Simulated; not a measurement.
# 1T-HfS2 monolayer in a perpendicular field, part 2 of 2

Aim: how the 1T-HfS2 monolayer screens a field along its normal, and what the field does to its bands. A positive field points along +c.

Plane-wave DFT, PBE-D3(BJ), built-in PAW (set soft_1); PAW set soft_1.

So far. Step 2 (Relaxing the slab): The lattice constant a goes from 3.640 to 3.618 Å.

**3. Atoms held, field 0**

A sawtooth potential applies the field, turning back in the middle of the vacuum. With the dipole correction the typed value is the field outside the slab. The induced dipole is small, so the SCF threshold is tight.

The cell differs from the one that the last finished run ended in (c 37.412 → 20.911 Å).

input.yaml reads:

```yaml
crystal:
  lattice:
    - [3.6177513755, 0.0, 0.0]
    - [-1.8088756877, 3.1330645957, 0.0]
    - [0.0, 0.0, 20.9113449665]
  atoms:
    - { symbol: S, position: [0.6666666667, 0.3333333333, 0.4303883856] }
    - { symbol: Hf, position: [0.0, 0.0, 0.5] }
    - { symbol: S, position: [0.3333333333, 0.6666666667, 0.5696116144] }
kpoints:
  mp_grid: { grid: [18, 18, 1] }
  band_path:
    path: [[0, 0, 0], [0.5, 0, 0], [0.33333333, 0.33333333, 0], [0, 0, 0]]
    npoints: 16
hamiltonian:
  xc: pbe
  dispersion: d3bj
  pseudopotentials: { kind: paw, paw: { folder: soft_1 } }
scf:
  occupations: { method: fermi_dirac, width: 0.02585 }
  convergence: { dr2_threshold: 1.0e-10 }
efield:
  axis: 3
  dipole_correction: true
  ramp_position: 0.97
  ramp_width: 0.06
  amplitude: 0
output:
  dos: { projected: true, e_range: [-6, 5] }
  write_potential: true
  write_density: true
  volumetric_format: npy
  elf: true
```

Started as:

```sh
> dft run input.yaml --threads 2 --pin off --max-ram 3072MiB --backend cpu --events-out ev --progress --plain --runs-dir out
```

Numbers of over 12 decimals in the logs are rounded to 6 here.

The log of the run:

```text
[...]
Crystal: 3 atoms, lattice volume = 237.023 Å³
Basis set: ecut = 420 eV, 4581 PW (Γ)
Bands: 23, of which v1, the nominal top of the filled ones, is band 19 counted from 1 (18 counted from 0)
Symmetry: 6 space group operations
k-points: 37 of 324 (time reversal used)
[...]
SCF iter   1: F=—  HF=-17532.624335 eV  |F-HF|=—  |Δ(HF+E_count)|=         —  Δρ=2.84e-2  dr2=3.07e0  ethr=3.10e-3  p=0.000 e·Å  D=6.24e-15 V/Å  ΔV_dip=-0.00 eV  dr2_dipole=1.44e-8  V_vac-E_F(+/−)=6.76/6.76 eV  ⟨swp⟩=10.4  Hψ=5192  notcnv=0
efield: sawtooth ramp at fractional position 0.9700 (set: `efield.ramp_position`, or a place that a band, a saddle search or an elastic batch's reference lends), width 0.0600; the density the first Hamiltonian is built on has a dipole p = 0.000 e·Å; the dipole correction subtracts the counter field D = 6.24e-15 V/Å, which shifts the + side's vacuum level by -0.00 eV against the − side's; the planar-averaged density in the ramp window peaks in size at 3.4e-6 e/Å³
[...]
SCF iter   2: F=—  HF=-17531.787350 eV  |F-HF|=—  |Δ(HF+E_count)|=   8.37e-1  Δρ=1.10e-2  dr2=3.48e-1  ethr=3.10e-3  p=0.000 e·Å  D=3.32e-5 V/Å  ΔV_dip=-0.00 eV  dr2_dipole=6.71e-8  V_vac-E_F(+/−)=6.39/6.39 eV  ⟨swp⟩=3.6  Hψ=2221  notcnv=0
[...]
SCF iter  12: F=-17531.728649 eV  HF=-17531.728649 eV  |F-HF|=1.82e-11  |Δ(HF+E_count)|=  3.42e-10  Δρ=1.34e-7  dr2=4.75e-11  ethr=1.00e-12  p=0.000 e·Å  D=2.20e-8 V/Å  ΔV_dip=-0.00 eV  dr2_dipole=1.83e-12  V_vac-E_F(+/−)=5.74/5.74 eV  ⟨swp⟩=4.3  Hψ=2610  notcnv=0
SCF 1 converged in 12 iterations: F = -17531.728649 eV  dr2 = 4.75e-11
[...]
NSCF: frozen V_eff on 49 k-points
efield: sawtooth ramp at fractional position 0.9700 (kept from the solve that this one continues, or follows in the run), width 0.0600; the density the first Hamiltonian is built on has a dipole p = 0.000 e·Å; the dipole correction subtracts the counter field D = 2.20e-8 V/Å, which shifts the + side's vacuum level by -0.00 eV against the − side's; the planar-averaged density in the ramp window peaks in size at 3.5e-6 e/Å³
WARN: The output density's exchange-correlation potential varies sharply where the density is thin. Do not read a vacuum level from v_tot or v_xc, or from such a field of the output density. On a cell that repeats whose density bears no net charge and no dipole along the vacuum's axis use v_es (v_loc + v_h of the components); under efield.dipole_correction with no amplitude use v_es + v_field, which holds any externa [...]
SCF converged after 12 iterations
Free energy (F): -17531.728649 eV
[...]
Internal energy: -17531.728649 eV  (E = F + TS)
E sigma→0 (E₀):  -17531.728649 eV
Fermi energy:    -1.591377 eV
Dipole field:    D = -0.000002 V/Å  (p = -0.000002 e·Å, saw-weighted, corrected)
Work function:   Φ+ = 5.7447 eV   Φ− = 5.7446 eV
Levels:          The Fermi level and band energies are counted from a zero that moves with the ramp; work functions are not
[...]
--- Band table (eV; the first three rows and the last of 37) ---
  k-point 0: bands = [... 15 lower, -4.8016, -3.1106, -2.1824, -2.1824, -0.1255, -0.1255, 0.5776, 3.1235]
  k-point 1: bands = [... 15 lower, -4.7823, -3.0243, -2.4327, -2.2802, -0.0990, -0.0044, 0.6478, 3.2056]
  k-point 2: bands = [... 15 lower, -4.7291, -3.0190, -2.8423, -2.5098, -0.1342, 0.2911, 0.8486, 2.8943]
  k-point 36: bands = [... 15 lower, -5.6479, -4.0857, -4.0857, -4.0043, 0.6393, 1.4303, 1.4303, 3.7560]
```

Wall time 19 s (2 threads of Arm Neoverse V1, shared host); peak memory 0.54 GiB; 37 s of CPU time.

The column dr2 measures how far the density is from self-consistency, as an energy; F and HF (Harris–Foulkes) agree once it is small.

Numbers from this step:

```yaml
gap_on_the_k_mesh: 1.208 eV
dipole_along_the_normal: -2.16e-6 e·Å
gap_along_the_path: 1.208 eV
smallest_direct_gap_along_the_path: 2.057 eV
ionisation_energy_upper_face: 6.336 eV
electron_affinity_upper_face: 5.127 eV
gap_the_smaller_of_path_and_mesh: 1.208 eV
```

Running mean over a fixed 2.8 Å (it still follows the layers) of the planar mean; the ramp of the sawtooth is left out. The electron's electrostatic potential energy less the Fermi level by z:

```csv
z (Å),electron's electrostatic potential energy less the Fermi level (eV)
2.90,5.74
3.34,5.74
3.78,5.74
4.07,5.74
4.50,5.74
4.94,5.74
5.37,5.74
5.81,5.73
6.10,5.71
6.53,5.60
6.97,5.15
7.41,3.83
7.84,1.98
8.28,0.0189
8.57,-1.32
9.00,-3.57
9.44,-5.73
9.87,-7.12
10.31,-7.51
10.60,-7.51
11.04,-7.12
11.47,-5.73
11.91,-3.57
12.34,-1.32
12.63,0.0189
13.07,1.98
13.51,3.83
13.94,5.15
14.38,5.60
14.81,5.71
15.10,5.73
15.54,5.74
15.97,5.74
16.41,5.74
16.85,5.74
17.14,5.74
17.57,5.74
18.01,5.74
```

The density of states has structure finer than the step of the table below, so its rows give means over 0.2 eV, whole bins alone (the curve runs from -6 to 2.6 eV). Peaks (eV: height): -4.02: 6.49, -3.85: 12.1, -3.19: 6.43, -2.91: 7.36, -2.58: 4.43, -1.92: 5.29, -1.09: 5.52.

Table of density of states by energy, zero at the Fermi level of the run, which the smearing sets inside the gap; means over each step:

```csv
energy (eV),density of states (states/eV a cell)
-5.6,0
-5.4,0.300
-5.2,1.02
-5.0,1.12
-4.8,1.40
-4.6,2.33
-4.4,1.77
-4.2,1.91
-4.0,4.26
-3.8,5.32
-3.6,1.07
-3.4,1.00
-3.2,4.74
-3.0,5.55
-2.8,4.89
-2.6,3.29
-2.4,1.35
-2.2,1.78
-2.0,3.05
-1.8,3.89
-1.6,2.71
-1.4,2.15
-1.2,2.85
-1.0,0.969
-0.8,0.377
-0.6,0.124
-0.4,0
-0.2,0
0.0,0
0.2,0
0.4,0
0.6,0.271
0.8,1.15
1.0,1.22
1.2,1.36
1.4,1.76
1.6,2.30
1.8,1.46
2.0,1.59
2.2,1.49
2.4,1.40
```

Projected DOS per atom over height of the atomic layer and energy from the Fermi level. Layers: S Hf S from below.

Ten even steps from '0' (0.00 states/eV) to '9' (2.07 states/eV), each cell a mean:
```
040
050
070
050
040
000
000
000
000
404
515
717
313
636
999
111
858
323
333
111
000
000
```
Columns: height of the atomic layer (Å) from 9 to 11.9; rows upwards: energy from the Fermi level (eV) from -5.96 to 2.59.

The electronic bands at the labelled points (eV, zero at the Fermi level of the run, which the smearing sets inside the gap):

```csv
point,band 16,band 17,band 18,band 19,band 20,band 21,band 22,band 23
Γ,-3.21,-1.52,-0.59,-0.59,1.47,1.47,2.17,4.71
halfway,-3.02,-2.97,-1.49,-1.17,1.04,2.75,3.06,4.45
M,-3.02,-2.94,-1.92,-1.64,0.62,3.57,3.66,5.65
halfway,-3.02,-2.85,-2.53,-2.00,1.48,3.32,3.37,5.03
K,-4.06,-2.49,-2.49,-2.41,2.23,3.02,3.02,5.35
halfway,-3.34,-2.72,-2.18,-1.20,1.80,2.04,3.54,4.43
Γ,-3.21,-1.52,-0.59,-0.59,1.47,1.47,2.17,4.71
```

The electronic bands as a text plot (rows in eV, shown from -5.4 to 4.3 only):

```
    4.1 |       +
    3.7 |               ++++++++++           +++++++++
    3.3 |           ++++++       ++++++++ +++         +++
    2.9 |       +++++                 +++++++            +
    2.5 |   +++++++                          ++++         +++++
    2.1 |+++ +++                     ++++++++++++++++++++      ++
    1.7 |++++                      ++              ++++++++++++++
    1.3 |    ++++++               +
    0.9 |          +++++++     +++
    0.5 |                 +++++
    0.1 |
   -0.4 |
   -0.8 |****                                               *****
   -1.2 |   *********                              ************
   -1.6 |*** **  **************                 ***    ***  *****
   -2.0 |      *         *************       ***      *  ***
   -2.4 |       *                 **  *******    ***** **
   -2.8 |        ** **** ***************  *************
   -3.2 |************************  **          ******************
   -3.6 |   ****          ********   **     ***          ****
   -4.0 |       **********        ***********************
   -4.4 |    *********                 ******   ***    ******
   -4.8 |****         ***           ***      ***             ****
   -5.2 |                ***********
         Γ                   M           K                      Γ
```

ELF in the ca plane at fractional y = 0.000, with atoms of Hf within 0.2 Å of it. It is the smooth field of the valence electrons, not physical close to the nuclei.

Values, 5 rows by 16 columns, each cell a mean:
```
0.00 0.00 0.00 0.00 0.00 0.01 0.08 0.16 0.64 0.50 0.15 0.05 0.00 0.00 0.00 0.00
0.00 0.00 0.00 0.00 0.00 0.06 0.43 0.63 0.25 0.33 0.65 0.33 0.03 0.00 0.00 0.00
0.00 0.00 0.00 0.00 0.00 0.12 0.60 0.77 0.38 0.51 0.77 0.50 0.07 0.00 0.00 0.00
0.00 0.00 0.00 0.00 0.00 0.04 0.32 0.51 0.29 0.30 0.53 0.23 0.02 0.00 0.00 0.00
0.00 0.00 0.00 0.00 0.00 0.00 0.04 0.11 0.72 0.58 0.09 0.03 0.00 0.00 0.00 0.00
```
Columns run along c (16.0 Å, from fractional 0.08 to 0.85 of the cell), rows up along a (3.6 Å). Atoms in or near the plane, at fractional coordinates: Hf at (0.50, 0.00).

Electrostatic potential energy in the ca plane at fractional y = 0.000, with atoms of Hf within 0.2 Å of it. With pseudopotentials it is smooth inside the atoms' cores, unlike the true potential.

Ten even steps from '0' (-30 eV) to '9' (4 eV), each cell a mean:
```
99999999999999999999850010158999999999999999
99999999999999999999863000478999999999999999
99999999999999999999887555788999999999999999
99999999999999999998788888888899999999999999
99999999999999999998788888877899999999999999
99999999999999999998887777788899999999999999
99999999999999999999875323678999999999999999
99999999999999999999861000268999999999999999
99999999999999999999740020058999999999999999
```
Columns run along c (16.0 Å, from fractional 0.08 to 0.85 of the cell; values clipped at the 3rd and 97th percentile), rows up along a (3.6 Å). Atoms in or near the plane, at fractional coordinates: Hf at (0.50, 0.00).

Valence density in the ca plane at fractional y = 0.000, with atoms of Hf within 0.2 Å of it. It is the smooth field of the valence electrons, not physical close to the nuclei.

Ten steps, logarithmic in the rise over the least value, from '0' (0 e/Å³) to '9' (48 e/Å³), each cell a mean:
```
00000000000000000000014797310000000000000000
00000000000000000000001343100000000000000000
00000000000000000000001111100000000000000000
00000000000000000001110000111000000000000000
00000000000000000001110000111100000000000000
00000000000000000000110000011000000000000000
00000000000000000000001221100000000000000000
00000000000000000000012575200000000000000000
00000000000000000000014898410000000000000000
```
Columns run along c (16.0 Å, from fractional 0.08 to 0.85 of the cell), rows up along a (3.6 Å). Atoms in or near the plane, at fractional coordinates: Hf at (0.50, 0.00).

The gap is 1.21 eV, with the valence edge 6.34 eV and the conduction edge 5.13 eV under the upper vacuum level. Spin-orbit coupling, left out in this run, matters for the bands of elements this heavy.

**4. Single point, field 0.1 V/Å**

Edit input.yaml of step 3 so:

```diff
@@ -24,7 +24,6 @@
   dipole_correction: true
-  ramp_position: 0.97
-  ramp_width: 0.06
-  amplitude: 0
+  ramp_position: 0.9402
+  ramp_width: 0.1196
+  amplitude: 0.1
 output:
-  dos: { projected: true, e_range: [-6, 5] }
   write_potential: true
@@ -32,2 +31 @@
   volumetric_format: npy
-  elf: true
```

The log of the run:

```text
[...]
Crystal: 3 atoms, lattice volume = 237.023 Å³
Basis set: ecut = 420 eV, 4581 PW (Γ)
Bands: 23, of which v1, the nominal top of the filled ones, is band 19 counted from 1 (18 counted from 0)
Symmetry: 6 space group operations
k-points: 37 of 324 (time reversal used)
[...]
--- Band table (eV; the first three rows and the last of 37) ---
  k-point 0: bands = [... 15 lower, -4.8020, -3.1110, -2.1827, -2.1827, -0.1259, -0.1259, 0.5771, 3.0846]
  k-point 1: bands = [... 15 lower, -4.7827, -3.0247, -2.4331, -2.2806, -0.0993, -0.0048, 0.6473, 3.1642]
  k-point 2: bands = [... 15 lower, -4.7295, -3.0193, -2.8427, -2.5101, -0.1346, 0.2907, 0.8480, 2.8903]
  k-point 36: bands = [... 15 lower, -5.6395, -4.0995, -4.0726, -4.0046, 0.6389, 1.4287, 1.4312, 3.7441]
[key lines of the parts left out:]
SCF converged after 12 iterations
Free energy (F): -17531.730125 eV
Fermi energy:    -1.591723 eV
Dipole field:    D = 0.022536 V/Å  (p = 0.029519 e·Å, saw-weighted, corrected)
```

Wall time 19 s (2 threads); peak memory 0.52 GiB; 37 s of CPU time.

The dipole is 0.0295 e·Å, and the gap 1.209 eV.

**5. Single point, field -0.1 V/Å**

Edit input.yaml of step 4 so:

```diff
@@ -26,3 +26,3 @@
   ramp_width: 0.1196
-  amplitude: 0.1
+  amplitude: -0.1
 output:
```

The log of the run:

```text
[...]
Crystal: 3 atoms, lattice volume = 237.023 Å³
Basis set: ecut = 420 eV, 4581 PW (Γ)
Bands: 23, of which v1, the nominal top of the filled ones, is band 19 counted from 1 (18 counted from 0)
Symmetry: 6 space group operations
k-points: 37 of 324 (time reversal used)
[...]
--- Band table (eV; the first three rows and the last of 37) ---
  k-point 0: bands = [... 15 lower, -4.8020, -3.1110, -2.1827, -2.1827, -0.1259, -0.1259, 0.5771, 3.0846]
  k-point 1: bands = [... 15 lower, -4.7827, -3.0247, -2.4331, -2.2806, -0.0993, -0.0048, 0.6473, 3.1642]
  k-point 2: bands = [... 15 lower, -4.7295, -3.0193, -2.8427, -2.5101, -0.1346, 0.2907, 0.8480, 2.8903]
  k-point 36: bands = [... 15 lower, -5.6395, -4.0995, -4.0726, -4.0046, 0.6389, 1.4287, 1.4312, 3.7441]
[key lines of the parts left out:]
SCF converged after 12 iterations
Free energy (F): -17531.730125 eV
Fermi energy:    -1.591722 eV
Dipole field:    D = -0.022536 V/Å  (p = -0.029519 e·Å, saw-weighted, corrected)
```

Elapsed: 19 s, on 2 threads; peak memory 0.52 GiB; 37 s of CPU time.

The dipole is -0.0295 e·Å, and the gap 1.209 eV.

**6. Response, atoms held**

This step: plane-wave DFT, PBE-D3(BJ), built-in PAW (set soft_1); response to a field along the normal, atoms held; PAW set soft_1.

The dipoles give the slope, and the difference of two potentials shows where the field is screened.

Numbers from this step:

```
equivalent conductor thickness p/(ε₀AE) : 4.713 Å
distance between the outer atoms        : 2.911 Å
```

Dipole of the cell against applied field:

```csv
applied field (V/Å),dipole of the cell (e·Å)
-0.1000,-0.0295
0.0000,-2.2e-6
0.1000,0.0295
```

Local field over the applied field, running mean. From the potentials at -0.1 and 0.1 V/Å; running mean over 2.5 Å. Local field over applied field against z:

```csv
z (Å),local field over applied field
4.5,0.999
5.0,0.998
5.5,0.993
6.0,0.978
6.5,0.936
7.0,0.843
7.5,0.691
8.0,0.515
8.5,0.340
9.0,0.195
9.5,0.109
10.0,0.0748
10.5,0.0668
11.0,0.0784
11.5,0.119
12.0,0.218
12.5,0.370
13.0,0.547
13.5,0.721
14.0,0.864
14.5,0.947
15.0,0.982
15.5,0.994
16.0,0.998
16.5,0.999
```

Electrons, planar mean, per unit field. The induced electron density by z:

z (Å), induced electron density (e/Å³ per V/Å) and a bar from the least value:
```
     4.07    0.00000 ###############
     4.50    0.00000 ###############
     4.94    0.00001 ###############
     5.37    0.00002 ###############
     5.81    0.00006 ###############
     6.24    0.00017 ################
     6.68    0.00044 #################
     7.12    0.00106 ###################
     7.55    0.00228 ########################
     7.99    0.00367 ##############################
     8.42    0.00306 ###########################
     8.86    0.00087 ###################
     9.29    0.00055 #################
     9.73   -0.00035 ##############
    10.17   -0.00036 ##############
    10.75    0.00036 ################
    11.18    0.00035 ################
    11.62   -0.00055 #############
    12.05   -0.00087 ###########
    12.49   -0.00306 ###
    12.92   -0.00367 
    13.36   -0.00228 ######
    13.80   -0.00106 ###########
    14.23   -0.00044 #############
    14.67   -0.00017 ##############
    15.10   -0.00006 ###############
    15.54   -0.00002 ###############
    15.97   -0.00001 ###############
    16.41    0.00000 ###############
    16.85    0.00000 ###############
```

The smaller of the gaps on the path and on the k-mesh, counted as 0 under 0.03 eV. The gap stays at 1.21 eV for applied field from -0.1 to 0.1 V/Å.

By hand: between -0.1 and 0.1 V/Å the dipole changes by 0.05904 e·Å, a slope of 0.2952 e·Å²/V. A perfect conductor of thickness t has p = ε₀AEt, so t = 180.95 × 0.2952 / 11.335 = 4.71 Å (e/ε₀ = 180.95 V·Å, A in Å²).

The induced dipole is that of a conductor 4.71 Å thick.

**7. Summary of results**

```json
{"gap without field": "1.21 eV", "ionisation energy, upper face": "6.34 eV", "electron affinity, upper face": "5.13 eV", "equivalent conductor thickness, atoms held": "4.71 Å"}
```

The induced dipole equals that of a perfect conductor 4.71 Å thick, while the outer atoms lie 2.91 Å apart; an out-of-plane ε follows only once a thickness t is chosen, by 1 − 1/ε = 4.71 Å / t. The gap stays within 0.01 eV of 1.21 eV over the fields run, up to 0.1 V/Å in size. Semilocal functionals give gaps that are too small, and excitons are not included. Spin-orbit coupling is left out, which matters for the bands of elements this heavy.

[Logs are printed without paths, hosts, clocks, repeated set-up lines and the standing remarks that a program may print on its own settings, such as how far it seeks lower states.]

[Hosts, paths, dates, database ids (printed as entryN), source tags and the programs' standing remarks are cut or masked in the printed files.]

[Maps of the electrostatic potential energy from the program leave out the sawtooth potential of an applied field or a dipole correction, so their vacuum need not be flat; planar profiles and work functions include it.]

[The density of states shown here was stored with 400 of the rows of the run's finer table, so its peaks can read low, often by over a quarter, or be missed, and its means over a window can be off by a tenth or more.]
